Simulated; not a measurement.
# In2O (model cell, started as cuprite): following an unstable mode

Wanted: the energy along a soft mode of In2O (model cell, started as cuprite) and the structure at the end.

Main program and level: unnamed code; DFT PBEsol, scalar-relativistic, plane waves, PAW.

The structure was built from a prototype and need not be the compound's stable phase.

## Step 1: Starting point

Symmetry: Pn-3m, No. 224, cubic system. Conventional cell: a = 5.024 Å, b = 5.024 Å, c = 5.024 Å, α = 90.00°, β = 90.00°, γ = 90.00°. Nearest to O lie 4 In at 2.18 Å. In has 2 O at 2.18 Å nearest. Farther neighbours and most contacts between anions are not listed.

## Step 2: The dispersion

The cell comes from relaxations at this level that are not shown. Stability and thermal properties need the whole zone. Linear response on a 2×2×2 q mesh gives force constants as far as a supercell of that size would.

Input file input.yaml:

```yaml
crystal:
  lattice:
    - [5.0239327562, 0.0, 0.0]
    - [0.0, 5.0239327562, 0.0]
    - [0.0, 0.0, 5.0239327562]
  atoms:
    - { symbol: O, position: [0.0, 0.0, 0.0] }
    - { symbol: O, position: [0.5, 0.5, 0.5] }
    - { symbol: In, position: [0.25, 0.25, 0.25] }
    - { symbol: In, position: [0.75, 0.75, 0.25] }
    - { symbol: In, position: [0.75, 0.25, 0.75] }
    - { symbol: In, position: [0.25, 0.75, 0.75] }
kpoints:
  mp_grid: { grid: [8, 8, 8] }
hamiltonian:
  xc: pbesol
scf:
  occupations: { method: methfessel_paxton, width: 0.2 }
output:
  eigenvalues: true
phonons:
  method: dfpt
  qmesh: [2, 2, 2]
  temperatures: { t_max: 1000, t_step: 50 }
  qpath:
    path:
      - [[0.0, 0.0, 0.0], [0.0, 0.5, 0.0], [0.5, 0.5, 0.0], [0.0, 0.0, 0.0], [0.5, 0.5, 0.5], [0.0, 0.5, 0.0]]
      - [[0.5, 0.5, 0.5], [0.5, 0.5, 0.0]]
    npoints: 10
```

Launch:

```
$ dft run input.yaml --threads 8 --pin off --max-ram 14336MiB --backend cpu --events-out ev --progress --plain --runs-dir out
```

Numbers of over 12 decimals in the logs are rounded to 6 here.

What it wrote:

```text
Warning: phonons: the dynamical matrix that this run interpolates holds no multipole term above the dipole-dipole one, and a site of this crystal is no centre of inversion, so its interpolated transverse optical and acoustic branches and sound speeds can stay off near Gamma, and the density of states and the thermodynamics with them. What a run solves at a wave vector of phonons.qpoints, Gamma apart, where the deck admits one, is free of this, and under fd what a larger phonons.supercell samples
Engine: dft, x86_64-unknown-linux-gnu
Pseudopotentials: kind: paw
Pseudopotential: O, paw, valence charge 6, recommended cutoff 420 eV (normal), O.paw
Pseudopotential: In, paw, valence charge 13, recommended cutoff 420 eV (normal), In.paw
Functional definition: PBEsol
  exchange = pbesol_x
  correlation = pbesol_c
Crystal: 6 atoms, lattice volume = 126.804 Å³
Basis set: ecut = 420 eV, 2517 PW (Γ), exchange–correlation on 72×72×72 points (8 copies of the dense FFT grid, shifted against one another)
Bands: 39, of which v1, the nominal top of the filled ones, is band 32 counted from 1 (31 counted from 0)
Symmetry: 48 space group operations
k-points: 35 of 512
Non-local potential: O, projectors of the file, l = 0: 2, l = 1: 2, l = 2: 1
Non-local potential: In, projectors of the file, l = 0: 2, l = 1: 2, l = 2: 2, l = 3: 2
PAW form: soft (Blöchl's): semilocal exchange-correlation on the pseudo side does not see the compensation charge
PAW frozen core: O, regenerated for the run's functional, and the local potential with it (the file was generated under x = pbe(κ = 0.804, μ = 0.219515), c = pbe(β = 0.066725))
PAW frozen core: In, regenerated for the run's functional, and the local potential with it (the file was generated under x = pbe(κ = 0.804, μ = 0.219515), c = pbe(β = 0.066725))
PAW one-centre angular grid: O, 110 points (default); XC on 64 Gauss nodes
PAW one-centre angular grid: In, 590 points (default); XC on 64 Gauss nodes
Initial density: superposition of atomic densities (neutral atoms: chi_scale 0, normalization atom), corrected by the library's trained network
Initial wavefunctions: pseudopotential atomic-orbital guess
Functional: x = pbesol(κ = 0.804, μ = 0.123457), c = pbesol(β = 0.046)
SCF iter   1: F=—  HF=-23220.107093 eV  |F-HF|=—  |Δ(HF+E_count)|=         —  Δρ=1.05e-2  dr2=1.05e-1  ethr=1.77e-3  ⟨swp⟩=7.0  Hψ=5558  notcnv=0
preconditioner: auto → Kerker (q_TF=auto, 2.434 Å⁻¹)  [metal: Δε(μ)=0.031 eV  Ē_g=14.279 eV  σ=0.200 eV  W_gap=0.13  n_scr=26 (ndim 8)  ℏωp=26.4 eV  f_vac=0.000  D(μ)=2.59/eV (n_scr^D=18)]
SCF iter   2: F=—  HF=-23220.084540 eV  |F-HF|=—  |Δ(HF+E_count)|=   2.26e-2  S|Δr|=    0.00e0  Δρ=4.43e-3  dr2=1.99e-2  ethr=1.64e-4  ⟨swp⟩=2.0  Hψ=2751  notcnv=0
SCF iter   3: F=—  HF=-23220.081403 eV  |F-HF|=—  |Δ(HF+E_count)|=   3.14e-3  S|Δr|=    0.00e0  Δρ=1.16e-3  dr2=1.60e-3  ethr=3.11e-5  ⟨swp⟩=3.0  Hψ=2514  notcnv=0
SCF iter   4: F=—  HF=-23220.081311 eV  |F-HF|=—  |Δ(HF+E_count)|=   9.22e-5  S|Δr|=    0.00e0  Δρ=1.69e-4  dr2=3.99e-5  ethr=2.49e-6  ⟨swp⟩=1.2  Hψ=1497  notcnv=0
SCF iter   5: F=—  HF=-23220.081315 eV  |F-HF|=—  |Δ(HF+E_count)|=   4.47e-6  S|Δr|=    0.00e0  Δρ=3.74e-5  dr2=1.62e-6  ethr=6.24e-8  ⟨swp⟩=2.1  Hψ=2446  notcnv=0
SCF iter   6: F=—  HF=-23220.081315 eV  |F-HF|=—  |Δ(HF+E_count)|=   1.66e-7  S|Δr|=    0.00e0  Δρ=9.71e-6  dr2=1.73e-7  ethr=2.53e-9  ⟨swp⟩=2.5  Hψ=2437  notcnv=0
SCF iter   7: F=—  HF=-23220.081315 eV  |F-HF|=—  |Δ(HF+E_count)|=   3.94e-8  S|Δr|=    0.00e0  Δρ=2.79e-6  dr2=1.17e-8  ethr=2.70e-10  ⟨swp⟩=2.5  Hψ=2160  notcnv=0
SCF iter   8: F=—  HF=-23220.081315 eV  |F-HF|=—  |Δ(HF+E_count)|=  8.73e-10  S|Δr|=    0.00e0  Δρ=7.53e-7  dr2=9.22e-10  ethr=1.83e-11  ⟨swp⟩=2.3  Hψ=2345  notcnv=0
SCF iter   9: F=—  HF=-23220.081315 eV  |F-HF|=—  |Δ(HF+E_count)|=  1.42e-10  S|Δr|=    0.00e0  Δρ=1.36e-7  dr2=3.12e-11  ethr=1.44e-12  ⟨swp⟩=2.1  Hψ=2338  notcnv=0
SCF iter  10: F=-23220.081315 eV  HF=-23220.081315 eV  |F-HF|=3.64e-12  |Δ(HF+E_count)|=  3.64e-12  S|Δr|=    0.00e0  Δρ=3.52e-8  dr2=2.80e-12  ethr=1.00e-12  ⟨swp⟩=9.7  Hψ=6128  notcnv=0
SCF 1 converged in 10 iterations: F = -23220.081315 eV  dr2 = 2.80e-12
  greatest PAW one-centre occupation: 0.986 electrons in one spin orbital (limit 2), on the In atom at site 2 (counted from 0), in its partial waves of l = 2
Initial density: read from a saved state, or passed on in memory by an earlier SCF of this step, an earlier step, the calling program or the single point that the run made first
iter 1 solved again at ethr=1.68e-8 eV; its pass at ethr=3.10e-3 eV (dr2=1.07e-5 eV) is discarded
SCF iter   1: F=—  HF=-23220.081312 eV  |F-HF|=—  |Δ(HF+E_count)|=         —  Δρ=2.28e-7  dr2=3.72e-11  ethr=1.68e-8  ⟨swp⟩=3.5  Hψ=9546  notcnv=0
eigensolver tolerance schedule: the retry pair's looser diagonalisation over-reported the residual by 288201.45 of it (diagonalisation noise at an unbounded share of the residual, at the tolerance the schedule requests for it); recorded, not acted on — ethr = c·dr2/N_el stays at c = 1.0e-1
preconditioner: auto → Kerker (q_TF=auto, 2.434 Å⁻¹)  [metal: Δε(μ)=0.078 eV  Ē_g=14.386 eV  σ=0.200 eV  W_gap=0.32  n_scr=26 (ndim 8)  ℏωp=26.4 eV  f_vac=0.000  D(μ)=2.52/eV (n_scr^D=18)]
SCF iter   2: F=—  HF=-23220.081315 eV  |F-HF|=—  |Δ(HF+E_count)|=   3.46e-6  S|Δr|=    0.00e0  Δρ=1.49e-7  dr2=2.04e-11  ethr=1.00e-12  ⟨swp⟩=3.1  Hψ=3440  notcnv=0
SCF iter   3: F=-23220.081315 eV  HF=-23220.081315 eV  |F-HF|=1.09e-11  |Δ(HF+E_count)|=    0.00e0  S|Δr|=    0.00e0  Δρ=9.40e-8  dr2=8.66e-12  ethr=1.00e-12  ⟨swp⟩=4.1  Hψ=3981  notcnv=0
SCF 2 converged in 3 iterations: F = -23220.081315 eV  dr2 = 8.66e-12
phonons: the bands overlap, so this run is a metal and interpolates without the dipole-dipole term. If the crystal is really an insulator or semiconductor, its LO-TO splitting is missing
NSCF: frozen V_eff on 35 k-points
NSCF: frozen V_eff on 150 k-points
DFPT response loops at q = (0, 0, 0) (fractional): preconditioner auto → Kerker (q_TF=auto, 2.434 Å⁻¹) (partly filled bands, converged f_vac=0.000); β = 1.00, the filter's whole step (`scf.mixing.beta` (0.50) is not read by the response loops under this deck's `scf.mixing.preconditioner`; to damp them name `kerker` or `kerker_dos`, under which they read `scf.mixing.beta`, and type it under 1.00, their step now; both keys bind the ground state too); Broyden in place of MSR1
NSCF: frozen V_eff on 520 k-points
DFPT response loops at q = (0, 0, -0.5) (fractional): mixed as the last ones told, above
NSCF: frozen V_eff on 520 k-points
DFPT response loops at q = (0, -0.5, -0.5) (fractional): mixed as the last ones told, above
NSCF: frozen V_eff on 300 k-points
DFPT response loops at q = (-0.5, -0.5, -0.5) (fractional): mixed as the last ones told, above
SCF converged after 10 iterations
Stability not checked: this state was not tested for a lower state beside it, because cold or Methfessel-Paxton smearing, or corrected tetrahedra, fill the levels in a way that the test cannot read (fill_not_monotonic; see scf.lower_state_search)
Free energy (F): -23220.081315 eV
Harris-Foulkes:  -23220.081315 eV  (|F-HF|=3.64e-12)
Internal energy: -23220.089060 eV  (E = F + TS)
E sigma→0 (E₀):  -23220.083252 eV
Entropy (-TS):   0.007744 eV (1.291 meV/atom)
Fermi energy:    8.846321 eV
--- Per-component energies (eV) ---
  E_band       = -163.598250
  E_kinetic    = 1318.491186
  E_local      = -5409.655601  (includes V_loc(G=0)·N_el)
  E_nonlocal   = 1574.548197
  E_hartree    = 2109.865780
  E_xc         = -995.265216
  E_vxc        = -580.900799  (∫ρ·V_xc dr)
  E_paw        = -16643.297020  (= ΣΔE_a)
  E_vpaw       = -1285.817587  (= ΣTr[D̂ρ^β])
  E_aug_tail   = 0.004834  (compensation charges beyond the density's cutoff)
  E_ewald      = -5175.795405
  E_core_change = 1.014186  (= ΣΔE_core)
  E_smearing   = 0.007744  (= −TS)
  E_closure    = -0.000000  (closes the sum)
  Σ components = -23220.081315   (vs F -23220.081315, Δ=0.00e0)
--- Band table (eV; the first three rows and the last of 35) ---
  k-point 0: bands = [... 28 lower, 3.9810, 7.0398, 7.0398, 10.2000, 10.2000, 10.2000, 12.3530, 12.3530, ... 3 higher]
  k-point 1: bands = [... 28 lower, 4.2981, 7.1549, 7.2714, 10.0001, 10.1113, 10.1113, 11.7973, 12.2075, ... 3 higher]
  k-point 2: bands = [... 28 lower, 4.9540, 7.4958, 7.5365, 9.9080, 9.9080, 9.9297, 10.7599, 11.9247, ... 3 higher]
  k-point 34: bands = [... 28 lower, 8.0979, 8.1364, 8.1364, 8.1364, 8.5423, 8.5423, 8.5423, 10.9316, ... 3 higher]
--- Phonons (Γ-DFPT): 2 representative perturbations + reference (Σ response iterations 7) ---
  ASR residual: 1.409e-5 → 0.000e0 eV/Å²; symmetrization residual: 3.128e-6 eV/Å²
  ASR residual per site (eV/Å²): 1.41e-5 1.41e-5 4.28e-6 4.28e-6 4.28e-6 4.28e-6
  Γ frequencies (cm⁻¹): -86.65 -86.65 -86.65 -80.65 -80.65 -80.65 -79.78 -79.78 0.00 0.00 0.00 179.08 179.08 179.08 215.06 314.06 314.06 314.06
--- Phonons (arbitrary-q DFPT): 4 irreducible q on the 2×2×2 mesh ---
  q = [0.0000, 0.0000, 0.0000] (star 1, of the zone-centre solve; hermiticity 1.27e-6, symmetrization 1.03e-12): -86.65 -86.65 -86.65 -80.65 -80.65 -80.65 -79.78 -79.78 -0.00 -0.00 0.00 179.08 179.08 179.08 215.06 314.06 314.06 314.06
  q = [0.0000, 0.0000, -0.5000] (star 3, 4 solved perturbations in 610 linear systems a pass and spin channel, the states on 260 of 512 k-point pairs; hermiticity 1.16e-6, symmetrization 2.01e-12): -208.70 -208.70 -91.73 -91.73 -80.63 -80.63 -60.82 -60.82 -40.59 -40.59 -32.16 -32.16 117.75 117.75 243.43 243.43 330.01 330.01
  q = [0.0000, -0.5000, -0.5000] (star 3, 4 solved perturbations in 610 linear systems a pass and spin channel, the states on 260 of 512 k-point pairs; hermiticity 1.50e-6, symmetrization 8.38e-13): -152.35 -152.35 -135.16 -135.16 -78.60 -78.60 -67.33 -67.33 41.00 41.00 53.74 53.74 54.80 54.80 218.48 218.48 346.01 346.01
  q = [-0.5000, -0.5000, -0.5000] (star 1, 2 solved perturbations in 225 linear systems a pass and spin channel, the states on 150 of 512 k-point pairs; hermiticity 9.41e-7, symmetrization 3.57e-12): -92.96 -92.96 -92.96 -82.87 -82.87 -82.87 -42.99 -42.99 61.33 61.33 61.33 175.89 175.89 175.89 222.17 347.50 347.50 347.50
  sum rule: each row above includes the acoustic sum rule's correction from the zone centre's row sums; it moved no ω² by more than (0.49 cm⁻¹)²
  mesh force constants: q→R imaginary residual 2.68e-17; ASR residual 1.409e-5 → 0.000e0 eV/Å²; symmetrization residual 7.994e-15 eV/Å²
  interpolated dispersion: 62 rows × 18 modes
  density of states and harmonic sums: on the 12×12×12 q-mesh, interpolated from the force constants of a 2×2×2 supercell (no non-analytic term)
  largest difference from the sums on the solved wave vectors: F 1.57e-1 eV, S 1.86e-4 and C_V 4.14e-5 eV/K
  zero-point energy: 0.091846 eV/cell   skipped modes (ω ≤ 0): 800, of them read as no rigid motion or as one in doubt: 797 (9.542e0 modes/cell left out, lowest -208.70 cm⁻¹)   left out of the sums: 5.30e-1 of the cell's modes: C_V's classical limit lies that fraction below 3 k_B per atom; for a crystal, a wire or a layer, F and S can be off by more, and a phonons.interpolated_qmesh denser along its periods is the remedy for the sampling
```

Wall time 2.2 min (8 threads of Intel Xeon Platinum 8488C (Sapphire Rapids), shared host); peak memory 3.5 GiB; 15 min of CPU time.

Reading the cycles: dr2 is the Hartree energy of the density residual (eV), the measure of convergence; HF is the Harris–Foulkes estimate of the energy, which meets the free energy F at convergence.

Numbers from this step:

```
volume per atom                                         : 21.13 Å³
gap on the k-mesh                                       : 0 eV
sum-rule residual before enforcement                    : 1.41e-5 eV/Å²
lowest frequency on the path                            : -208.7 cm⁻¹
point group                                             : m-3m
highest frequency on the path or at a solved wavevector : 348.1 cm⁻¹
highest optical mode at the zone centre (no LO-TO term) : 314.1 cm⁻¹
lowest optical zone-centre mode                         : -86.65 cm⁻¹
lowest mode on the q mesh (acoustic modes at Γ apart)   : -208.7 cm⁻¹
```

Frequencies (cm⁻¹) solved at each irreducible wavevector; negative means imaginary. Frequencies by wavevector, by row:

| q in reciprocal lattice units | star | mode 1 | mode 2 | mode 3 | mode 4 | mode 16 | mode 17 | mode 18 |
| --- | --- | --- | --- | --- | --- | --- | --- | --- |
| 0 0 0 | 1 | -86.7 | -86.7 | -86.7 | -80.7 | 314.1 | 314.1 | 314.1 |
| 0 0 -0.5 | 3 | -208.7 | -208.7 | -91.7 | -91.7 | 243.4 | 330 | 330 |
| 0 -0.5 -0.5 | 3 | -152.3 | -152.3 | -135.2 | -135.2 | 218.5 | 346 | 346 |
| -0.5 -0.5 -0.5 | 1 | -93 | -93 | -93 | -82.9 | 347.5 | 347.5 | 347.5 |

Interpolated from a 2×2×2 q mesh. The phonon branches at the labelled points (cm⁻¹):

| point | branch 1 | branch 2 | branch 3 | branch 4 | branch 15 | branch 16 | branch 17 | branch 18 |
| --- | --- | --- | --- | --- | --- | --- | --- | --- |
| Γ | -87 | -87 | -87 | -81 | 215 | 314 | 314 | 314 |
| halfway | -136 | -136 | -87 | -87 | 218 | 290 | 327 | 327 |
| X | -209 | -209 | -92 | -92 | 243 | 243 | 330 | 330 |
| halfway | -194 | -194 | -100 | -100 | 234 | 234 | 336 | 336 |
| M | -152 | -152 | -135 | -135 | 218 | 218 | 346 | 346 |
| halfway | -176 | -131 | -106 | -88 | 211 | 288 | 320 | 336 |
| Γ | -87 | -87 | -87 | -81 | 215 | 314 | 314 | 314 |
| halfway | -149 | -119 | -119 | -88 | 210 | 313 | 324 | 324 |
| R | -93 | -93 | -93 | -83 | 222 | 348 | 348 | 348 |
| halfway | -160 | -136 | -106 | -102 | 218 | 290 | 327 | 344 |
| X | -209 | -209 | -92 | -92 | 243 | 243 | 330 | 330 |
| jump to R | -93 | -93 | -93 | -83 | 222 | 348 | 348 | 348 |
| halfway | -113 | -113 | -105 | -81 | 217 | 292 | 348 | 348 |
| M | -152 | -152 | -135 | -135 | 218 | 218 | 346 | 346 |

Symmetry leaves 4 wavevectors to solve. The lowest mode among them, the acoustic zeros apart, lies at q = (0, 0, -0.5) and is imaginary, 208.7i cm⁻¹, so the energy falls along it.

## Step 3: The mode frozen in, largest atomic shift 0 Å

The mode followed lies at q = (0, -0.5, -0.5) with frequency 152.4i cm⁻¹ and is 2-fold degenerate, one of the unstable modes though not the softest. At small amplitude the distorted cell has space group no. 49 by a symmetry search on the positions. The undistorted cell that holds it gives the zero of energy on the same k mesh.

System of this step: In2O (model cell, started as cuprite). It takes space group Pn-3m (No. 224, cubic). The conventional cell has a = 5.024 Å, b = 5.024 Å, c = 5.024 Å, α = 90.00°, β = 90.00°, γ = 90.00°. Nearest to O lie 4 In at 2.18 Å. Nearest to In lie 2 O at 2.18 Å. Farther neighbours and most contacts between anions are not listed.

Input file input.yaml:

```yaml
crystal:
  lattice:
    - [-5.0239327562, 0.0, 0.0]
    - [0.0, -5.0239327562, -5.0239327562]
    - [0.0, -5.0239327562, 5.0239327562]
  atoms:
    - { symbol: O, position: [0.0, 1.0, 0.0] }
    - { symbol: O, position: [0.0, 0.5, 0.5] }
    - { symbol: O, position: [0.5, 0.0, 0.5] }
    - { symbol: O, position: [0.5, 0.5, 0.0] }
    - { symbol: In, position: [0.75, 0.25, 0.5] }
    - { symbol: In, position: [0.75, 0.75, 0.0] }
    - { symbol: In, position: [0.25, 0.0, 0.25] }
    - { symbol: In, position: [0.25, 0.5, 0.75] }
    - { symbol: In, position: [0.25, 0.0, 0.75] }
    - { symbol: In, position: [0.25, 0.5, 0.25] }
    - { symbol: In, position: [0.75, 0.75, 0.5] }
    - { symbol: In, position: [0.75, 0.25, 0.0] }
kpoints:
  mp_grid: { grid: [8, 6, 6] }
hamiltonian:
  xc: pbesol
scf:
  occupations: { method: methfessel_paxton, width: 0.2 }
output:
  forces: true
  stress: true
  eigenvalues: true
```

What it wrote:

```text
[...]
Crystal: 12 atoms, lattice volume = 253.607 Å³
Basis set: ecut = 420 eV, 4981 PW (Γ), exchange–correlation on 72×96×96 points (8 copies of the dense FFT grid, shifted against one another)
Bands: 77, of which v1, the nominal top of the filled ones, is band 64 counted from 1 (63 counted from 0)
Symmetry: 32 space group operations
[...]
k-points: 50 of 288
[...]
k-point 0: bands = [... 60 lower, 7.0401, 8.4656, 8.4656, 9.8342, 9.8342, 10.2016, 10.2024, 10.2024, ... 9 higher]
  k-point 1: bands = [... 60 lower, 7.2310, 8.4314, 8.4827, 9.8818, 9.9007, 9.9193, 10.1118, 10.2296, ... 9 higher]
  k-point 2: bands = [... 60 lower, 7.6535, 8.3093, 8.6789, 9.3596, 9.7778, 9.9807, 10.0136, 10.1449, ... 9 higher]
  k-point 49: bands = [... 60 lower, 8.4646, 8.4646, 8.4646, 8.4646, 9.8335, 9.8335, 9.8335, 9.8335, ... 9 higher]
[key lines of the parts left out:]
SCF converged after 7 iterations
Free energy (F): -46440.159654 eV
Fermi energy:    8.855789 eV
P = ⅓ Tr σ = 0.0113 GPa (0.113 kbar)
```

The job ended after 4.5 s (8 threads; peak memory 1.6 GiB).

This step gave:

```yaml
pressure: 0.01130 GPa
energy_from_the_undistorted_cell: 0 meV/atom
```

The run ends at a pressure of 0.01 GPa.

## Step 4: The mode frozen in, largest atomic shift 0.14 Å

The atoms are moved along the unstable eigenvector, the largest shift by 0.14 Å, with the cell fixed.

Input file input.yaml:

```yaml
crystal:
  lattice:
    - [-5.0239327562, 0.0, 0.0]
    - [0.0, -5.0239327562, -5.0239327562]
    - [0.0, -5.0239327562, 5.0239327562]
  atoms:
    - { symbol: O, position: [0.0, 0.9802953276, 0.0] }
    - { symbol: O, position: [0.0, 0.5197046724, 0.5] }
    - { symbol: O, position: [0.5, -0.0197046724, 0.5] }
    - { symbol: O, position: [0.5, 0.5197046724, 0.0] }
    - { symbol: In, position: [0.75, 0.25, 0.5] }
    - { symbol: In, position: [0.75, 0.75, 0.0] }
    - { symbol: In, position: [0.25, 0.0046812793, 0.25] }
    - { symbol: In, position: [0.25, 0.4953187207, 0.75] }
    - { symbol: In, position: [0.25, 0.0046812793, 0.75] }
    - { symbol: In, position: [0.25, 0.4953187207, 0.25] }
    - { symbol: In, position: [0.75, 0.75, 0.5] }
    - { symbol: In, position: [0.75, 0.25, 0.0] }
kpoints:
  mp_grid: { grid: [8, 6, 6] }
hamiltonian:
  xc: pbesol
scf:
  occupations: { method: methfessel_paxton, width: 0.2 }
output:
  forces: true
  stress: true
  eigenvalues: true
```

What it wrote:

```text
[...]
Crystal: 12 atoms, lattice volume = 253.607 Å³
Basis set: ecut = 420 eV, 4981 PW (Γ), exchange–correlation on 72×96×96 points (8 copies of the dense FFT grid, shifted against one another)
Bands: 77, of which v1, the nominal top of the filled ones, is band 64 counted from 1 (63 counted from 0)
Symmetry: 8 space group operations
[...]
k-points: 80 of 288
[...]
k-point 0: bands = [... 60 lower, 7.0587, 8.3848, 8.5432, 9.5715, 9.8431, 10.1015, 10.1896, 10.5569, ... 9 higher]
  k-point 1: bands = [... 60 lower, 7.1866, 8.3609, 8.5284, 9.5725, 9.8159, 9.8925, 10.2674, 10.4998, ... 9 higher]
  k-point 2: bands = [... 60 lower, 7.6643, 8.2712, 8.6350, 9.3077, 9.4831, 9.9746, 10.0099, 10.3178, ... 9 higher]
  k-point 79: bands = [... 60 lower, 8.2718, 8.2718, 8.5214, 8.5214, 9.9059, 9.9059, 9.9447, 9.9447, ... 9 higher]
[key lines of the parts left out:]
SCF converged after 8 iterations
Free energy (F): -46440.204311 eV
Fermi energy:    8.922183 eV
P = ⅓ Tr σ = 0.6429 GPa (6.429 kbar)
```

It took 7.5 s on 8 threads; peak memory 1.9 GiB.

Numbers from this step:

```yaml
pressure: 0.6429 GPa
energy_from_the_undistorted_cell: -3.476 meV/atom
```

The energy, extrapolated to zero smearing, is -3.48 meV/atom against the undistorted cell.

The run ends at a pressure of 0.64 GPa, with forces up to 0.30 eV/Å.

[end of part 1 of 2]

[Logs are printed without paths, hosts, clocks, repeated set-up lines and the standing remarks that a program may print on its own settings, such as how far it seeks lower states.]

[Hosts, paths, dates, database ids (printed as entryN), source tags and the programs' standing remarks are cut or masked in the printed files.]
